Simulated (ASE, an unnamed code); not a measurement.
# SiC(10-10)/MgS(100) interface (76 atoms): cheaper and dearer calculations compared, part 3 of 3

One fixed geometry of SiC(10-10)/MgS(100) interface (76 atoms) is solved on a ladder of settings. A setting counts as converged where the r.m.s. difference of forces stays under 1 % of the r.m.s. force.

unnamed code; Kohn-Sham DFT, PBE, PAW (set soft_2), plane waves.

The cell: 24 Si, 24 C, 14 Mg and 14 S. The host structure and its lattice constant were typed by rule, without a check against the phase diagram.

So far. Step 8 (Accuracy high): Forces differ from the reference by 0.011 meV/Å r.m.s., 0.0011 % of their size, well within a tolerance of 1 %. Step 9 (Dispersion D4): Forces differ from the reference by 58 meV/Å r.m.s., 5.5 % of their size; the pressure by -3.1 GPa. The program warns that the dispersion model switches parameters near this geometry, so part of the change in forces and pressure may be an artefact.

### Step 10. Cutoff 200 eV

The basis is cut, and this run measures the price in accuracy. It goes from 420 to 200 eV.

This step: Kohn-Sham DFT, PBE, PAW (set soft_2), plane waves (unnamed code).

The input, input.yaml:

```yaml
crystal:
  lattice:
    - [11.8227, 0.0, 0.0]
    - [-1.10952, 7.88027, 0.0]
    - [0.0, 0.0, 10.74772]
  atoms:
    [... the 76 atom lines of step 2 ...]
kpoints:
  mp_grid: { grid: [1, 2, 1] }
hamiltonian:
  xc: pbe
scf:
  occupations: { method: fermi_dirac, width: 0.05 }
output:
  forces: true
  stress: true
  populations: true
  dos:
    method: { smearing: { sigma: 0.1 } }
    de: 0.1
    projected:
      site_lists:
        C: [C]
        Mg: [Mg]
        S: [S]
        Si: [Si]
        SiC: [0, 1, 2, 3, 4, 5, 6, 7, 8, 9, 10, 11, 12, 13, 14, 15, 16, 17, 18, 19, 20, 21, 22, 23, 24, 25, 26, 27, 28, 29, 30, 31, 32, 33, 34, 35, 36, 37, 38, 39, 40, 41, 42, 43, 44, 45, 46, 47]
        MgS: [48, 49, 50, 51, 52, 53, 54, 55, 56, 57, 58, 59, 60, 61, 62, 63, 64, 65, 66, 67, 68, 69, 70, 71, 72, 73, 74, 75]
  eigenvalues: true
basis:
  ecutwfc: "200 eV"
```

On the command line:

```sh
$ dft run input.yaml --threads 8 --pin off --max-ram 15872MiB --backend cpu --events-out ev --progress --plain --runs-dir out
```

Numbers of over 12 decimals in the logs are rounded to 6 here.

Output:

```text
Warning: basis.ecutwfc = 200 eV is below the records' recommended 420 eV, and the density's cutoff is lower with it unless basis.ecutrho_ratio is high enough to keep the records' density cutoff: compare with a run at a higher cutoff
[...]
Crystal: 76 atoms, lattice volume = 1001.323 Å³
Basis set: ecut = 200 eV, 6471 PW (Γ), exchange–correlation on 120×80×100 points (8 copies of the dense FFT grid, shifted against one another)
Bands: 284, of which v1, the nominal top of the filled ones, is band 208 counted from 1 (207 counted from 0)
Symmetry: 1 space group operations
[...]
k-points: 2
[...]
SCF iter   1: F=—  HF=-60787.027333 eV  |F-HF|=—  |Δ(HF+E_count)|=         —  Δρ=3.26e-2  dr2=7.36e0  ethr=1.77e-3  ⟨swp⟩=6.5  Hψ=2474  notcnv=0  defer=61
[...]
SCF iter  12: F=-60785.116127 eV  HF=-60785.116127 eV  |F-HF|=3.11e-8  |Δ(HF+E_count)|=   7.79e-9  Δρ=1.21e-6  dr2=4.08e-8  ethr=2.40e-11  ⟨swp⟩=11.5  Hψ=2649  notcnv=0
SCF 1 converged in 12 iterations: F = -60785.116127 eV  dr2 = 4.08e-8
[...]
SCF converged after 12 iterations
Free energy (F): -60785.116127 eV
[...]
Internal energy: -60784.948779 eV  (E = F + TS)
E sigma→0 (E₀):  -60785.032453 eV
Entropy (-TS):   -0.167348 eV (-2.202 meV/atom)
Fermi energy:    9.118981 eV
[...]
--- Forces (eV/Å), atoms counted from 1 ---
  atom   1  Si     1.48884063     0.35308223     1.56299481
  atom   2  C     -0.74042174    -0.64967870    -1.54634393
  atom   3  Si     0.94362033    -0.48126147    -1.94540565
  atom   4  C      0.47572035    -1.58962056     0.58689789
  atom   5  Si     0.04768048     0.25271872     2.66499622
  atom   6  C      1.64067234    -0.16290238    -0.82302391
  atom   7  Si    -1.73094887     0.83641396    -1.00144907
  atom   8  C      0.72287399    -0.04608059     1.72844611
  atom   9  Si    -0.75782005     0.91140950     1.54017844
  atom  10  C      0.60517818     0.17876973    -1.61355305
  atom  11  Si    -0.77725308    -0.58842946    -0.00538686
  atom  12  C      0.92665536     0.47515960     0.79338888
  atom  13  Si     0.63453983    -0.54668201     1.53563607
  atom  14  C     -0.26921335    -0.31897997    -1.26997535
[...]
atom  75  Mg    -0.78499186     0.60117742    -1.37813808
  atom  76  S      0.01495003    -0.38886461     0.94436436
  max |Σ_I F_I| component: 3.35e-3 eV/Å
--- Stress (GPa, compression-positive) ---
        5.090445       0.031838       0.157595
        0.031837       8.145333      -0.200883
        0.157595      -0.200883       8.415693
  P = ⅓ Tr σ = 7.2172 GPa (72.172 kbar)
--- Band table (eV) ---
[...]
--- Löwdin populations: 76 sites ---
  site symbol       q [e]
     0     Si      3.2536
     1      C      4.9641
     2     Si      2.9506
[...]
75      S      6.8067
  spilling = 0.011904 (of n_electrons = 416.000000)
```

Wall time 2 s (8 threads of AMD EPYC 9R45, shared host); peak memory 1.3 GiB; 14 s of CPU time.

The program notes that the cutoff lies under the one recommended for these potentials.

Forces differ from the reference by 143 meV/Å r.m.s., 14 % of their size, far over a tolerance of 1 %; the energy by +871 meV/atom and the pressure by +3.8 GPa. The setting is coarser than the default on purpose.

### Step 11. With basis.xc_grid = 3 and scf.lower_state_search = "light"

Changed here: basis.xc_grid = 3 and scf.lower_state_search = "light".

Changes to input.yaml since step 10:

```diff
@@ -13,2 +13,3 @@
   occupations: { method: fermi_dirac, width: 0.05 }
+  lower_state_search: light
 output:
@@ -18,3 +19,3 @@
   dos:
-    method: { smearing: { sigma: 0.1 } }
+    method: { smearing: { sigma: 0.08 } }
     de: 0.1
@@ -30,2 +31,2 @@
 basis:
-  ecutwfc: "200 eV"
+  xc_grid: 3
```

Output:

```text
[...]
Crystal: 76 atoms, lattice volume = 1001.323 Å³
Basis set: ecut = 420 eV, 19535 PW (Γ), exchange–correlation on 240×162×216 points (27 copies of the dense FFT grid, shifted against one another)
Bands: 284, of which v1, the nominal top of the filled ones, is band 208 counted from 1 (207 counted from 0)
Symmetry: 1 space group operations
[...]
k-points: 2
[...]
SCF iter   1: F=—  HF=-60851.482342 eV  |F-HF|=—  |Δ(HF+E_count)|=         —  Δρ=6.35e-3  dr2=1.36e0  ethr=1.77e-3  ⟨swp⟩=6.5  Hψ=2554  notcnv=0  defer=82
[...]
SCF iter  10: F=—  HF=-60851.334718 eV  |F-HF|=—  |Δ(HF+E_count)|=   9.91e-8  Δρ=1.55e-6  dr2=1.42e-7  ethr=2.06e-10  ⟨swp⟩=2.0  Hψ=862  notcnv=0  defer=124
SCF iter  11: F=-60851.334718 eV  HF=-60851.334718 eV  |F-HF|=2.50e-8  |Δ(HF+E_count)|=   1.58e-8  Δρ=6.29e-7  dr2=2.86e-8  ethr=2.40e-11  ⟨swp⟩=12.0  Hψ=2793  notcnv=0
SCF 1 converged in 11 iterations: F = -60851.334718 eV  dr2 = 2.86e-8
[...]
SCF converged after 11 iterations
Free energy (F): -60851.334718 eV
[...]
Internal energy: -60851.162842 eV  (E = F + TS)
E sigma→0 (E₀):  -60851.248780 eV
Entropy (-TS):   -0.171876 eV (-2.262 meV/atom)
Fermi energy:    9.040647 eV
[...]
Σ components = -60851.334718   (vs F -60851.334718, Δ=0.00e0)
--- Forces (eV/Å), atoms counted from 1 ---
  atom   1  Si     1.33084783     0.42982704     1.99434514
  atom   2  C     -0.71246966    -0.62598390    -1.56264344
  atom   3  Si     0.92725936    -0.48162894    -2.00121741
  atom   4  C      0.57939417    -1.72322023     0.97004172
[...]
atom  76  S      0.00320331    -0.40216269     0.97245916
  max |Σ_I F_I| component: 5.54e-5 eV/Å
--- Stress (GPa, compression-positive) ---
        0.975026       0.002574       0.145057
        0.002573       3.892534      -0.176501
        0.145057      -0.176502       5.362147
  P = ⅓ Tr σ = 3.4099 GPa (34.099 kbar)
--- Band table (eV) ---
[...]
--- Löwdin populations: 76 sites ---
  site symbol       q [e]
     0     Si      3.2529
     1      C      4.9642
     2     Si      2.9499
[...]
75      S      6.8030
  spilling = 0.011463 (of n_electrons = 416.000000)
```

Wall time 4.8 s (8 threads); peak memory 3.2 GiB.

Forces differ from the reference by 0.003 meV/Å r.m.s., 3.0e-4 % of their size.

### Step 12. All settings compared

Differences are against the plane-wave reference (Kohn-Sham DFT, PBE, PAW (set soft_2), plane waves), whose r.m.s. force component is 1.04 eV/Å. Energies are set beside the reference only for runs with its functional, potentials and electron count. The program adds a Pulay correction for the finite basis to its stress, so pressure follows the cutoff otherwise than in a code without one. Times are for 8 threads of AMD EPYC 9R45, shared host. The reference's time includes the DOS and grids, which some other runs skip.

```csv
run,"Δ force, r.m.s. (meV/Å)",share of r.m.s. force (%),Δ energy (meV/atom),Δ pressure (GPa),cycles,time,host memory (GiB)
reference,-,-,-,-,11,4.9 s,3.0
cutoff 500 eV,0.215,0.0205,-0.971,-0.0025,11,5.7 s,3.8
support functions low,0.609,0.0583,-1.28,6.0e-4,13,19 s,1.7
spin polarised,7.26,0.695,-0.0521,-0.0079,34,17 s,4.6
Γ point alone,85.1,8.15,9.94,-0.0971,12,2.4 s,1.2
norm-conserving potentials (1143 eV),7.82,0.748,-,0.0923,17,18 s,10
accuracy high,0.011,0.0011,0,1.0e-4,14,5.3 s,3.1
dispersion D4 ‡,57.9,5.55,-,-3.10,11,4.9 s,3.0
cutoff 200 eV,143,13.7,871,3.81,12,2 s,1.3
basis.xc_grid = 3 and scf.lower_state_search = "light",0.003,3.0e-4,-0.0035,0,11,4.8 s,3.2
```

‡ The program warns that the dispersion model switches parameters near this geometry, so part of these differences may be an artefact.

### Step 13. The reference in detail

With the settings judged, the reference run is read for its physics.

Length of the force by element:

```csv
element,coordination,atoms,mean length of the force (eV/Å),spread,least,most
C,all,24,1.62,0.611,0.364,2.88
Mg,all,14,1.35,0.591,0.548,2.64
S,all,14,1.13,0.422,0.394,2.09
Si,all,24,2.22,0.569,0.920,3.09
```

Löwdin charges by element (they lack the spilled electrons, 0.063 e an atom on average):

```csv
element,coordination,atoms,mean charge (e),spread,least,most
C,all,24,-0.963,0.0734,-1.14,-0.825
Mg,all,14,1.45,0.0178,1.42,1.47
S,all,14,-0.957,0.0812,-1.10,-0.803
Si,all,24,0.875,0.186,0.526,1.06
```

By region:

```csv
region,atoms,mean length of the force (eV/Å)
SiC,48,1.92
MgS,28,1.24
```

Density of states as counts of states in windows of 1 eV (from the Fermi level), total and the larger projections:

```csv
from (eV),to (eV),total,SiC,C p,MgS,S p,Si p,Si s
-14,-13,19.9,9.2,0.7,10.7,0.1,2.9,2.0
-13,-12,17.1,10.7,0.8,6.3,0.1,3.0,2.0
-12,-11,13.3,11.2,0.8,2.0,0.2,3.1,1.6
-11,-10,7.0,6.6,0.3,0.4,0.1,2.1,0.6
-10,-9,0.8,0.8,0.4,0.1,0.0,0.2,0.2
-9,-8,14.8,13.4,6.2,1.4,1.0,2.2,4.3
-8,-7,13.2,11.8,5.3,1.3,1.0,2.2,2.9
-7,-6,23.6,16.2,7.8,7.3,6.0,5.1,1.8
-6,-5,30.0,15.5,8.3,14.2,12.1,5.0,1.3
-5,-4,33.1,19.6,11.5,12.9,11.9,6.0,1.1
-4,-3,38.5,20.2,13.3,17.5,16.9,5.5,0.7
-3,-2,36.8,21.1,15.0,15.0,14.5,5.1,0.5
-2,-1,16.8,12.5,9.4,3.8,3.6,2.5,0.2
-1,0,20.8,14.5,9.0,5.0,4.1,3.8,0.8
0,1,15.3,9.8,4.1,4.2,3.0,4.0,1.1
1,2,10.3,6.3,2.2,2.7,1.3,2.8,0.9
2,3,12.4,5.2,1.1,3.8,0.7,2.5,0.7
3,4,24.6,11.9,2.1,4.1,0.9,6.6,1.2
4,5,34.7,14.8,3.1,4.4,1.1,8.1,1.8
```

Between -26 and -14 eV lie 19 more states.

The stored curve holds about 304 of the 416 electrons; the rest, give or take the few that broadening carries across the Fermi level, lie in deeper levels below its range.

The levels nearest the highest filled one (over half full), pooled over k-points and spins:

```csv
level less the highest filled one (eV),occupation
-0.235,1.99
-0.205,1.98
-0.200,1.98
-0.0901,1.80
-0.028,1.44
0,1.19
0.0286,0.909
0.0646,0.578
0.174,0.087
0.223,0.033
0.283,0.01
0.286,0.01
```

Planar average of the electrostatic potential energy along the normal, with the Fermi level as zero, after a running mean with a triangular window 4 Å wide at its base:

```csv
height (Å),potential energy (eV)
0.0,-8.18
0.3,-8.48
0.6,-8.66
0.9,-8.66
1.2,-8.43
1.5,-8.12
1.8,-7.96
2.1,-8.07
2.4,-8.30
2.7,-8.42
3.0,-8.29
3.3,-7.89
3.6,-7.28
3.9,-6.49
4.2,-5.71
4.5,-5.14
4.8,-4.91
5.1,-4.99
5.5,-5.46
5.8,-5.70
6.1,-5.71
6.4,-5.47
6.7,-5.17
7.0,-4.98
7.3,-4.95
7.6,-5.07
7.9,-5.37
8.2,-5.81
8.5,-6.24
8.8,-6.51
9.1,-6.57
9.4,-6.56
9.7,-6.70
10.0,-7.03
10.3,-7.51
10.6,-7.99
```

Electrostatic potential energy in the ca plane at fractional y = 0.321, with atoms of Si and C and S and Mg within 0.2 Å of it. With pseudopotentials it is smooth inside the atoms' cores, unlike the true potential.

Values in eV, 13 rows by 16 columns, each cell a mean:
```
-10 -33 -11 -22 -31   6  10  11   9   9  11  10   7   8  11  10
-10 -32 -10   7   6   8   9   9   5   5   9  10   5   6  11  10
  9   8  10  11  10   7   9   4 -31 -33   2   1 -24 -23   4  10
-17   4  11  10  -2 -37  -2   8 -12 -14   6   6 -12 -12   3 -13
-39  -3   9   9   6  -1   9  12  10  10  12  11   8   7   2 -33
  3   8  10   8   8  11  12  12   9   9  11  10   6   6   8   5
  1  -8   3 -15 -22   8  12  11   8   7  10  11   8   8  10  10
-23 -46 -15  -7 -11   8  10  11   9   9  11  11   9   9  11   8
  3  -5   5  10   9   7  10   8  -9  -9   8   6 -13 -11   7  10
  4   9  11  11   3 -13   6   3 -25 -24   2   2 -35 -31   3   5
-38  -2  11  10  -3 -28   3  11   4   4  10  10   5   5   2 -32
-17   4  10   8   8  10  12  10   7   7  10  11   8   9   7 -13
  9   8   9   4   2  10  11  10   7   7  10  10   7   7  11  11
```
Columns run along c (10.7 Å; values clipped at the 3rd and 97th percentile), rows up along a (11.8 Å). Atoms in or near the plane, at fractional coordinates: Si at (0.00, 0.67), Si at (0.08, 0.92), Si at (0.00, 0.17), Si at (0.08, 0.42), C at (0.25, 0.46), S at (0.55, 0.28), Mg at (0.80, 0.28), S at (0.80, 0.78), Mg at (0.56, 0.78).

Valence density in the ca plane at fractional y = 0.321, with atoms of Si and C and S and Mg within 0.2 Å of it. It is the smooth field of the valence electrons, not physical close to the nuclei.

Ten steps, logarithmic in the rise over the least value, from '_' (0 e/Å³) to '@' (19 e/Å³), each cell a mean:
```
::::....::--======--::________........____________________..
....__..::--======--::________......______________________..
........::::::::::::..________________________......______..
....::......__........__________....______..::------::______
..........____....::::....____++@@%%++__..::------==--..____
........______..::------::....**@@@@**....::----::----::....
..::....____..::--======::..__..====..____..--------::::....
__......____..::--====--::..________________....::::..::::..
........______..::::::::..______....________________....::..
::....________......__________..::....________________....::
::....____....::::..__________..::::..________......____....
..........::--==--::..________........______........______..
::::....::--==++==--::______________________....::..______..
....__..::--======--..________________________......______..
........::::::::::::..________........____________________..
....::::....__........______..::----::..______::::..________
..........______..::::......::==------::..__==%%@@**..______
........______..::------....----::------....==%%@@##::......
::::....____..::--======::..::--------::______----::....::::
__......____..::--====--::......::::..____________....::::..
........______..::::::....____________________..............
::::..________......________________________....::........::
::....______..::::..____________....________..::::....__....
..........::------::..________........________......______..
```
Columns run along c (10.7 Å), rows up along a (11.8 Å). Atoms in or near the plane, at fractional coordinates: Si at (0.00, 0.67), Si at (0.08, 0.92), Si at (0.00, 0.17), Si at (0.08, 0.42), C at (0.25, 0.46), S at (0.55, 0.28), Mg at (0.80, 0.28), S at (0.80, 0.78), Mg at (0.56, 0.78).

Mean Löwdin charges: C -0.96, Mg +1.45, S -0.96, Si +0.87 e (they miss 1.1 % of the electrons, so they add up to more than the cell's charge).

### Step 14. Local order

Bonds and neighbours are counted at the geometry of the runs.

Density 2.90 g/cm³, 13.18 Å³ an atom.

Pair distribution functions g(r), in bins of 0.2 Å:

```csv
r (Å),total,C-C,C-Si,C-Mg,C-S,Si-Si,Si-Mg
1.80,2.29,0.00,11.45,0.00,0.00,0.00,0.00
2.00,0.96,0.00,4.84,0.00,0.00,0.00,0.00
2.20,0.11,0.00,0.00,0.48,0.47,0.00,0.00
2.40,0.27,0.00,0.00,0.19,0.19,0.00,0.59
2.60,1.66,0.00,0.00,0.52,0.54,0.00,0.70
2.80,0.14,0.00,0.00,0.15,0.16,0.00,0.45
3.00,2.65,12.05,0.00,0.79,0.67,11.90,0.53
3.20,1.37,3.69,1.67,0.82,0.94,3.82,0.34
3.40,0.39,0.00,0.00,0.69,0.70,0.00,1.02
3.60,2.45,0.00,7.01,0.46,0.46,0.00,0.81
3.80,0.75,0.00,0.00,0.91,0.83,0.00,0.58
4.00,0.31,0.00,0.00,0.74,0.82,0.00,0.52
4.20,0.21,0.08,0.00,0.34,0.41,0.00,0.54
4.40,1.83,2.54,3.42,1.05,0.92,2.63,0.80
4.60,0.43,0.00,0.06,0.39,0.50,0.00,0.61
4.80,1.10,0.00,3.98,0.67,0.62,0.00,0.62
5.00,0.80,1.25,0.00,0.71,0.71,1.30,1.19
5.20,0.74,0.30,0.00,1.23,1.23,0.55,0.87
5.40,1.27,4.41,0.00,0.90,0.94,4.12,0.93
5.60,1.00,0.00,1.69,1.02,1.13,0.00,0.95
5.80,1.17,1.20,0.13,1.06,1.02,1.17,1.06
6.00,1.51,2.63,1.17,1.54,1.48,2.63,1.32
6.20,1.04,0.84,0.86,1.18,1.17,0.88,1.29
6.40,1.26,0.00,2.40,1.02,0.99,0.00,1.25
6.60,0.69,0.00,0.23,1.39,1.33,0.00,1.31
6.80,0.80,0.53,0.57,1.49,1.56,0.50,1.05
7.00,0.68,0.17,0.79,0.87,0.92,0.20,1.21
7.20,0.71,0.08,0.49,1.03,0.98,0.13,1.17
```

Local excerpt of 8 atoms (numbers count through the whole input) about Si33, which bears the longest force; x, y, z are measured from there.

```csv
atom,x,y,z,distance (Å),Löwdin charge (e),Fx,Fy,Fz (eV/Å)
Si33,0.00,0.00,0.00,0.00,0.55,-2.21,-0.72,2.03
C34,1.36,0.93,0.90,1.88,-0.95,-0.01,1.19,-0.99
C28,-1.65,0.91,0.00,1.88,-0.99,0.07,1.89,1.78
C10,-0.27,-1.68,0.92,1.93,-0.94,0.66,0.19,-1.59
Mg51,0.96,0.63,-2.11,2.41,1.44,0.41,0.43,-2.57
S52,-1.43,-0.48,-2.12,2.60,-0.90,0.26,-1.04,-1.79
Si37,0.77,1.28,2.66,3.05,1.04,0.85,-0.03,2.31
Si17,1.61,2.61,0.00,3.07,0.65,-0.37,-0.04,2.16
```

### Step 15. What came out

| Quantity | Value |
| --- | --- |
| free energy per atom | -800.6755 eV/atom |
| density | 2.904 g/cm³ |
| pressure | 3.41 GPa |
| r.m.s. force component | 1.045 eV/Å |
| wall time of the 10 DFT runs | 85 s |

Tightening the reference moves its forces by 0.021 % with a cutoff of 500 eV and 0.0011 % with the preset high at the same cutoff, within the tolerance. No finished run tests a denser k-mesh on its own, so convergence there is open, and in a cell without a clear gap sampling can be the largest error. Of the other numerical variants, basis.xc_grid = 3 and scf.lower_state_search = "light" (3.0e-4 %) and support functions low (0.058 %) stay within 1 % of the reference; Γ point alone (8.1 %) and cutoff 200 eV (14 %) lie over 1 %. Dispersion D4 (5.5 %) is in doubt, since the dispersion model switches parameters near this geometry. Among the changes of functional, dispersion, potentials or spin set against this reference that can be judged, norm-conserving potentials (1143 eV) moves the forces most, by 7.8 meV/Å r.m.s. (0.75 %). Left aside here: dispersion D4 (58 meV/Å). At 76 atoms the run with support functions low takes roughly 4.0 times the time of plane waves (whose run also made extra analyses, so the like-for-like ratio is larger), in 13 SCF cycles against 11. Differences between support functions and plane waves include what basis error the plane-wave run still has.

In the run with spin polarised: the cell holds a total moment of 0.723 μB. In the reference run: 6 levels are partly filled, by over 2 % (on the run's k-points): no clear gap opens at this level. Levels of broken or missing bonds inside a gap of the host would look the same.

Caveats: In the spin-polarised runs the search for a state of lower energy was switched off. The geometry was built by rule, was displaced at random and isn't relaxed at this level: its force components are 1.0 eV/Å r.m.s. The stress is far from hydrostatic: its diagonal is 1.0, 3.9, 5.4 GPa, compression counted positive. The pressure of 3.4 GPa belongs to a cell and atoms that aren't relaxed at this level.

[Logs are printed without paths, hosts, clocks, repeated set-up lines and the standing remarks that a program may print on its own settings, such as how far it seeks lower states.]

[Hosts, paths, dates, database ids (printed as entryN), source tags and the programs' standing remarks are cut or masked in the printed files.]
